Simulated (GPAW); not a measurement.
Entries from a set of simulations; values are calculated unless marked as measured.

How the form of the self-energy moves the gap of GeSe (puckered monolayer (GeS type)). The cell holds 4 atoms: 2 Ge and 2 Se. Cell: a = 4.243 Å, b = 3.979 Å, c = 13.400 Å, α = 90.0°, β = 90.0°, γ = 90.0°. Vacuum lies along c. The calculation used DFT, PBE, plane waves, PAW (and 3 further levels or steps) in GPAW 26.7.0, with cutoff 450 eV, GPAW PAW setups 1.2.1 data release, 4×6×1 k-mesh, nbands 248 in one of its runs. The one-shot HSE06 is 2.297 eV and the G0W0, extrapolated in the cutoff is 2.606 eV. The one-shot PBE0 is 2.869 eV and the known limits are not at the basis limit; no spin-orbit coupling. It took 4 runs, 6.9 min in all on 4 MPI ranks of Arm Neoverse V1, shared host (the runs of this entry). G0W0, extrapolated in the cutoff: +0.310 eV against one-shot HSE06, at other bands or cutoff, so not like for like. One-shot PBE0: +0.572 eV against one-shot HSE06. The structure was relaxed with PBE. Limits: no spin-orbit coupling. Bands and cutoff are finite, so the gap is not at the basis limit. The miss can reach some tenths of an eV and take either sign; the mesh is an error of its own.

[Runs of the session that timed out or met a known fault of the program may be left out.]

[Hosts, paths, dates, database ids (printed as entryN), source tags and the programs' standing remarks are cut or masked in the printed files.]
